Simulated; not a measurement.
Computed results, one entry a study.

```
! title: The perfect W wire along [111], 14 atoms a period
! method: DFT PBE, plane waves, PAW; relaxation of a wire's period; PAW set soft_1 (and 1 further level or step)
! program: unnamed code
! settings of one run: cutoff 420 eV, 1×1×30 k-mesh, Fermi-Dirac occupations, smearing width 0.05 eV, PAW set soft 1
! cost: 2 runs, 3.4 min in all on 4 threads of Intel Xeon Platinum 8488C (Sapphire Rapids), shared host (the runs of this entry)
! notes: Values taken over the cell’s volume include its vacuum. Spin-orbit coupling is left out. Spin-orbit coupling is left out, which matters for the bands of heavy atoms.
! cell length, PBE: 2.686 Å
! ballistic conductance by band crossings, a lower bound, PBE: 13 G₀
CELL_PARAMETERS angstrom
13.52500 0.00000 0.00000
0.00000 15.85900 0.00000
0.00000 0.00000 2.68622
ATOMIC_POSITIONS crystal
W 0.25981 0.69822 0.99143
W 0.41471 0.45834 0.98732
W 0.58283 0.70243 0.99229
W 0.25797 0.38154 0.26303
W 0.41692 0.62322 0.33365
W 0.58305 0.37678 0.33301
W 0.74200 0.61846 0.40364
W 0.25315 0.54133 0.67534
W 0.41714 0.29757 0.67437
W 0.42072 0.77686 0.67589
W 0.58526 0.54166 0.67935
W 0.74015 0.30178 0.67523
W 0.57924 0.22314 0.99078
W 0.74682 0.45867 0.99133
```

[Logs are printed without paths, hosts, clocks, repeated set-up lines and the standing remarks that a program may print on its own settings, such as how far it seeks lower states.]

[Hosts, paths, dates, database ids (printed as entryN), source tags and the programs' standing remarks are cut or masked in the printed files.]
